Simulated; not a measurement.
**C on Mg(0001): change of the work function**

How does C on the fcc site change the work function of Mg(0001) as the layer fills?

Main program and level: unnamed code; plane-wave DFT, PBE, built-in PAW.

## (1) Starting point

The cell holds 4 atoms: 4 Mg. Its edges and angles: a = 3.210 Å, b = 3.210 Å, c = 25.820 Å, α = 90.0°, β = 90.0°, γ = 60.0°. Vacuum lies along c.

## (2) The clean slab

The bare slab comes first, as the zero from which every change is counted. The two lowest layers are held at bulk places and the upper ones relax. The dipole correction removes the false field that a one-sided slab makes across the periodic vacuum, so each face gets a flat vacuum level of its own.

File input.yaml:

```yaml
crystal:
  lattice:
    - [3.21, 0.0, 0.0]
    - [1.605, 2.7799415461, 0.0]
    - [0.0, 0.0, 25.81956]
  atoms:
    - { symbol: Mg, position: [0.6666666667, 0.6666666667, 0.3485729424] }
    - { symbol: Mg, position: [0.0, 0.0, 0.4495243141] }
    - { symbol: Mg, position: [0.6666666667, 0.6666666667, 0.5504756859] }
    - { symbol: Mg, position: [0.0, 0.0, 0.6514270576] }
kpoints:
  mp_grid: { grid: [12, 12, 1] }
hamiltonian:
  xc: pbe
scf:
  occupations: { method: fermi_dirac, width: 0.1 }
  convergence: { dr2_threshold: 1.0e-08 }
efield:
  axis: 3
  dipole_correction: true
  ramp_position: 0.97
  ramp_width: 0.06
relax:
  f_tol: 0.02
  max_steps: 60
  constraints: [{ sites: [0, 1] }]
output:
  write_potential: true
  write_density: true
  volumetric_format: npy
```

Launch:

```
$ dft run input.yaml --threads 4 --pin off --max-ram 16384MiB --backend cpu --events-out ev --progress --plain --runs-dir out
```

Numbers of over 12 decimals in the logs are rounded to 6 here.

Output:

```text
Engine: dft, aarch64-unknown-linux-gnu
Pseudopotentials: kind: paw
Pseudopotential: Mg, paw, valence charge 10, recommended cutoff 420 eV (normal), Mg.paw
Functional definition: PBE
  parameter kappa = 0.804
  parameter beta = 0.066725
  exchange = pbe_x(kappa = kappa, mu = beta*pi^2/3)
  correlation = pbe_c(beta = beta)
Crystal: 4 atoms, lattice volume = 230.404 Å³
Basis set: ecut = 420 eV, 4575 PW (Γ), exchange–correlation on 48×48×360 points (8 copies of the dense FFT grid, shifted against one another)
Bands: 24, of which v1, the nominal top of the filled ones, is band 20 counted from 1 (19 counted from 0)
Symmetry: 6 space group operations
k-points: 19 of 144 (time reversal used)
Non-local potential: Mg, projectors of the file, l = 0: 3, l = 1: 2, l = 2: 1
PAW form: soft (Blöchl's): semilocal exchange-correlation on the pseudo side does not see the compensation charge
PAW one-centre angular grid: Mg, 110 points (default); XC on 64 Gauss nodes
Initial density: superposition of atomic densities (neutral atoms: chi_scale 0, normalization atom), corrected by the library's trained network
Initial wavefunctions: pseudopotential atomic-orbital guess
Functional: x = pbe(κ = 0.804, μ = 0.219515), c = pbe(β = 0.066725)
SCF iter   1: F=—  HF=-7694.613554 eV  |F-HF|=—  |Δ(HF+E_count)|=         —  Δρ=7.47e-4  dr2=5.39e-3  ethr=1.77e-3  p=0.000 e·Å  D=2.46e-14 V/Å  ΔV_dip=-0.00 eV  dr2_dipole=1.19e-8  V_vac-E_F(+/−)=3.79/3.79 eV  ⟨swp⟩=8.1  Hψ=2477  notcnv=0
efield: sawtooth ramp at fractional position 0.9700 (set: `efield.ramp_position`, or a place that a band, a saddle search or an elastic batch's reference lends), width 0.0600; the density the first Hamiltonian is built on has a dipole p = 0.000 e·Å; the dipole correction subtracts the counter field D = 2.46e-14 V/Å, which shifts the + side's vacuum level by -0.00 eV against the − side's; the planar-averaged density in the ramp window peaks in size at 1.5e-5 e/Å³
preconditioner: auto → LDOS  [metal: Δε(μ)=0.163 eV  Ē_g=4.548 eV  σ=0.100 eV  W_gap=0.39  n_scr=16 (ndim 8)  ℏωp=6.9 eV  f_vac=0.528  D(μ)=2.23/eV (n_scr^D=10)  β→1.0]
SCF iter   2: F=—  HF=-7694.613895 eV  |F-HF|=—  |Δ(HF+E_count)|=   3.41e-4  Δρ=2.82e-4  dr2=3.90e-4  ethr=1.35e-5  p=0.000 e·Å  D=1.21e-5 V/Å  ΔV_dip=-0.00 eV  dr2_dipole=1.36e-8  V_vac-E_F(+/−)=3.82/3.82 eV  ⟨swp⟩=2.1  Hψ=706  notcnv=0
SCF iter   3: F=—  HF=-7694.613927 eV  |F-HF|=—  |Δ(HF+E_count)|=   3.18e-5  Δρ=9.30e-5  dr2=4.23e-5  ethr=9.74e-7  p=-0.000 e·Å  D=-5.78e-8 V/Å  ΔV_dip=0.00 eV  dr2_dipole=1.56e-10  V_vac-E_F(+/−)=3.80/3.80 eV  ⟨swp⟩=2.3  Hψ=617  notcnv=0
SCF iter   4: F=—  HF=-7694.613950 eV  |F-HF|=—  |Δ(HF+E_count)|=   2.27e-5  Δρ=2.68e-5  dr2=4.91e-6  ethr=1.06e-7  p=-0.000 e·Å  D=-1.87e-7 V/Å  ΔV_dip=0.00 eV  dr2_dipole=4.57e-11  V_vac-E_F(+/−)=3.79/3.79 eV  ⟨swp⟩=2.0  Hψ=527  notcnv=0
SCF iter   5: F=—  HF=-7694.613928 eV  |F-HF|=—  |Δ(HF+E_count)|=   2.16e-5  Δρ=6.90e-6  dr2=4.91e-7  ethr=1.23e-8  p=-0.000 e·Å  D=-1.87e-7 V/Å  ΔV_dip=0.00 eV  dr2_dipole=4.51e-11  V_vac-E_F(+/−)=3.79/3.79 eV  ⟨swp⟩=2.1  Hψ=509  notcnv=0
SCF iter   6: F=—  HF=-7694.613928 eV  |F-HF|=—  |Δ(HF+E_count)|=   2.89e-7  Δρ=1.60e-6  dr2=2.03e-8  ethr=1.23e-9  p=-0.000 e·Å  D=-9.95e-8 V/Å  ΔV_dip=0.00 eV  dr2_dipole=1.03e-12  V_vac-E_F(+/−)=3.79/3.79 eV  ⟨swp⟩=2.0  Hψ=530  notcnv=0
SCF iter   7: F=-7694.613928 eV  HF=-7694.613928 eV  |F-HF|=7.70e-10  |Δ(HF+E_count)|=   7.81e-9  Δρ=3.80e-7  dr2=3.37e-10  ethr=2.50e-11  p=-0.000 e·Å  D=-9.49e-9 V/Å  ΔV_dip=0.00 eV  dr2_dipole=6.65e-13  V_vac-E_F(+/−)=3.79/3.79 eV  ⟨swp⟩=8.7  Hψ=2636  notcnv=0
SCF 1 converged in 7 iterations: F = -7694.613928 eV  dr2 = 3.37e-10
  greatest PAW one-centre occupation: 1.000 electrons in one spin orbital (limit 2), on the Mg atom at site 2 (counted from 0), in its partial waves of l = 0
relax step   1: F+E_penalty+E_count = -7694.61392834 eV  Δ(F+E_penalty+E_count) = +0.000e0 eV  max|allowed force component| = 4.415e-2 eV/Å  Δτ_max = 0.0000 Å  (7 SCF iters, accepted)
Initial density: handed on by an earlier stage of this run
Initial wavefunctions: those handed on with the density
iter 1 solved again at ethr=7.55e-6 eV; its pass at ethr=3.10e-3 eV (dr2=3.02e-3 eV) is discarded
SCF iter   1: F=—  HF=-7694.614720 eV  |F-HF|=—  |Δ(HF+E_count)|=         —  Δρ=2.19e-4  dr2=9.85e-4  ethr=7.55e-6  p=-0.000 e·Å  D=-2.58e-8 V/Å  ΔV_dip=0.00 eV  dr2_dipole=5.18e-5  V_vac-E_F(+/−)=3.79/3.79 eV  ⟨swp⟩=2.3  Hψ=1585  notcnv=0
efield: sawtooth ramp at fractional position 0.9700 (set: `efield.ramp_position`, or a place that a band, a saddle search or an elastic batch's reference lends), width 0.0600; the density the first Hamiltonian is built on has a dipole p = -0.000 e·Å; the dipole correction subtracts the counter field D = -2.58e-8 V/Å, which shifts the + side's vacuum level by +0.00 eV against the − side's; the planar-averaged density in the ramp window peaks in size at 3.7e-7 e/Å³
preconditioner: auto → LDOS  [metal: Δε(μ)=0.173 eV  Ē_g=4.535 eV  σ=0.100 eV  W_gap=0.41  n_scr=16 (ndim 8)  ℏωp=6.9 eV  f_vac=0.529  D(μ)=2.24/eV (n_scr^D=10)  β→1.0]
SCF iter   2: F=—  HF=-7694.614661 eV  |F-HF|=—  |Δ(HF+E_count)|=   5.90e-5  Δρ=7.35e-5  dr2=3.77e-5  ethr=2.46e-6  p=-0.000 e·Å  D=-6.75e-5 V/Å  ΔV_dip=0.00 eV  dr2_dipole=1.71e-6  V_vac-E_F(+/−)=3.79/3.79 eV  ⟨swp⟩=2.0  Hψ=503  notcnv=0
SCF iter   3: F=—  HF=-7694.614690 eV  |F-HF|=—  |Δ(HF+E_count)|=   2.95e-5  Δρ=2.08e-5  dr2=3.89e-6  ethr=9.43e-8  p=0.000 e·Å  D=9.60e-5 V/Å  ΔV_dip=-0.00 eV  dr2_dipole=1.73e-10  V_vac-E_F(+/−)=3.79/3.79 eV  ⟨swp⟩=2.0  Hψ=776  notcnv=0
SCF iter   4: F=—  HF=-7694.614664 eV  |F-HF|=—  |Δ(HF+E_count)|=   2.60e-5  Δρ=5.71e-6  dr2=4.02e-7  ethr=9.73e-9  p=0.000 e·Å  D=1.11e-4 V/Å  ΔV_dip=-0.00 eV  dr2_dipole=1.70e-8  V_vac-E_F(+/−)=3.79/3.79 eV  ⟨swp⟩=2.0  Hψ=522  notcnv=0
SCF iter   5: F=-7694.614664 eV  HF=-7694.614664 eV  |F-HF|=2.90e-9  |Δ(HF+E_count)|=   3.01e-8  Δρ=1.43e-6  dr2=7.83e-9  ethr=2.50e-11  p=0.000 e·Å  D=1.31e-4 V/Å  ΔV_dip=-0.00 eV  dr2_dipole=1.09e-9  V_vac-E_F(+/−)=3.79/3.79 eV  ⟨swp⟩=7.8  Hψ=2951  notcnv=0
SCF 2 converged in 5 iterations: F = -7694.614664 eV  dr2 = 7.83e-9
  greatest PAW one-centre occupation: 1.000 electrons in one spin orbital (limit 2), on the Mg atom at site 1 (counted from 0), in its partial waves of l = 0
relax step   2: F+E_penalty+E_count = -7694.61466413 eV  Δ(F+E_penalty+E_count) = -7.358e-4 eV  max|allowed force component| = 1.544e-2 eV/Å  Δτ_max = 0.0287 Å  (5 SCF iters, accepted)
NSCF: frozen V_eff on 19 k-points
the band table was solved once a step of the walk had ended and its energy, with any forces and stress, was formed, with the checks that follow a solve (2497 applications of the Hamiltonian). They found nothing against the state; the energy, forces and stress were not computed again (output.eigenvalues in the input reference)
WARN: The output density's exchange-correlation potential varies sharply where the density is thin. Do not read a vacuum level from v_tot or v_xc, or from such a field of the output density. On a cell that repeats whose density bears no net charge and no dipole along the vacuum's axis use v_es (v_loc + v_h of the components); under efield.dipole_correction with no amplitude use v_es + v_field, which holds any externa [...]
SCF converged after 5 iterations
Free energy (F): -7694.614664 eV
Harris-Foulkes:  -7694.614664 eV  (|F-HF|=2.90e-9)
Internal energy: -7694.543245 eV  (E = F + TS)
E sigma→0 (E₀):  -7694.578954 eV
Entropy (-TS):   -0.071420 eV (-17.855 meV/atom)
Fermi energy:    0.029478 eV
Dipole field:    D = 0.000172 V/Å  (p = 0.000219 e·Å, saw-weighted, corrected)
Work function:   Φ+ = 3.7873 eV   Φ− = 3.7918 eV
Levels:          The Fermi level and band energies are counted from a zero that moves with the ramp; work functions are not
--- Per-component energies (eV) ---
  E_band       = -1655.090313
  E_kinetic    = 297.500953
  E_local      = -32041.579238  (includes V_loc(G=0)·N_el)
  E_nonlocal   = 383.077103
  E_hartree    = 14982.417456
  E_xc         = -112.093321
  E_vxc        = -144.525410  (∫ρ·V_xc dr)
  E_paw        = -1170.697246  (= ΣΔE_a)
  E_vpaw       = -114.398191  (= ΣTr[D̂ρ^β])
  E_aug_tail   = -0.000015  (compensation charges beyond the density's cutoff)
  E_efield     = 0.000000  (sawtooth field / dipole correction)
  E_vefield    = -0.000058  (∫n·V_field dr)
  E_ewald      = 9966.831063
  E_smearing   = -0.071420  (= −TS)
  E_closure    = -0.000000  (closes the sum)
  Σ components = -7694.614664   (vs F -7694.614664, Δ=0.00e0)
--- Forces (eV/Å), atoms counted from 1 ---
  atom   1  Mg    -0.00000000     0.00000000    -0.04352536
  atom   2  Mg     0.00000000    -0.00000000     0.03942650
  atom   3  Mg    -0.00000000     0.00000000    -0.01135302
  atom   4  Mg     0.00000000    -0.00000000     0.01543563
  max |Σ_I F_I| component: 1.63e-5 eV/Å
--- Band table (eV; the first three rows and the last of 19) ---
  k-point 0: bands = [... 16 lower, -6.5118, -5.7358, -4.4563, -2.7079, -0.9499, 1.2324, 2.8336, 3.6962]
  k-point 1: bands = [... 16 lower, -6.3761, -5.6010, -4.3227, -2.5750, -0.8237, 1.3598, 2.9633, 3.8279]
  k-point 2: bands = [... 16 lower, -5.9704, -5.1979, -3.9232, -2.1781, -0.4451, 1.7374, 3.3475, 4.2198]
  k-point 18: bands = [... 16 lower, -0.2640, -0.2571, -0.2503, 0.4095, 0.4203, 0.4303, 1.5893, 2.1911]
--- Relaxed structure (2 steps of the walk, 2 accepted, 0 SCFs on fresh bases) ---
  F+E_penalty+E_count = -7694.61466413 eV   max|allowed force component| = 1.544e-2 eV/Å
  atoms:
    - { symbol: Mg, position: [0.666667, 0.666667, 0.348573] }
    - { symbol: Mg, position: [0.0, 0.0, 0.449524] }
    - { symbol: Mg, position: [0.666667, 0.666667, 0.550673] }
    - { symbol: Mg, position: [0, 0, 0.652538] }
```

It took 5.3 s on 4 threads of Arm Neoverse V1, shared host; peak memory 0.47 GiB.

Step by step:

| step | energy less that of the first step (eV) | largest force component (eV/Å) |
| --- | --- | --- |
| 1 | 0.0000 | 0.0442 |
| 2 | -0.0007 | 0.0154 |

The run keeps the 6 symmetry operations that it works with, so distortions that break them were not tested.

The atoms that moved most (Å):

| atom | dx | dy | dz | length |
| --- | --- | --- | --- | --- |
| Mg4 | 0.000 | 0.000 | 0.029 | 0.029 |
| Mg3 | 0.000 | 0.000 | 0.005 | 0.005 |

The relaxed structure:

```cif
data_structure
_symmetry_space_group_name_H-M 'P 1'
_symmetry_Int_Tables_number 1
_cell_length_a 3.2100
_cell_length_b 3.2100
_cell_length_c 25.8196
_cell_angle_alpha 90.000
_cell_angle_beta 90.000
_cell_angle_gamma 60.000
_cell_volume 230.40
loop_
_atom_site_label
_atom_site_type_symbol
_atom_site_fract_x
_atom_site_fract_y
_atom_site_fract_z
_atom_site_occupancy
Mg1 Mg 0.66667 0.66667 0.34857 1
Mg2 Mg 0.00000 0.00000 0.44952 1
Mg3 Mg 0.66667 0.66667 0.55067 1
Mg4 Mg 0.00000 0.00000 0.65254 1
```

Numbers from this step:

| Item | Value |
| --- | --- |
| energy at zero smearing | -7694.5790 eV |
| work function, upper face | 3.787 eV |
| dipole along the normal | 2.19e-4 e·Å |

Running mean over 2.60652 Å of the planar mean; the ramp of the sawtooth is left out. The electron's electrostatic potential energy less the Fermi level by z:

z (Å), electron's electrostatic potential energy less the Fermi level (eV) and a bar from the least value:
```
        4       3.79 ##############################
        5       3.78 ##############################
        6       3.64 #############################
        7       2.60 #########################
        8      -2.09 #######
        9      -4.02 
       10      -4.04 
       11      -4.01 
       12      -3.99 
       13      -3.98 
       14      -4.00 
       15      -3.95 
       16      -3.97 
       17      -3.95 
       18      -1.31 ##########
       19       2.90 ###########################
       20       3.68 ##############################
       21       3.78 ##############################
       22       3.79 ##############################
```

The relaxation took 2 steps and lowered the energy by 7.4e-4 eV; the largest force on the free atoms ends at 0.015 eV/Å.

The work function of the upper face is 3.79 eV.

[end of part 1 of 4]

[Logs are printed without paths, hosts, clocks, repeated set-up lines and the standing remarks that a program may print on its own settings, such as how far it seeks lower states.]

[Hosts, paths, dates, database ids (printed as entryN), source tags and the programs' standing remarks are cut or masked in the printed files.]

[Maps of the electrostatic potential energy from the program leave out the sawtooth potential of an applied field or a dipole correction, so their vacuum need not be flat; planar profiles and work functions include it.]
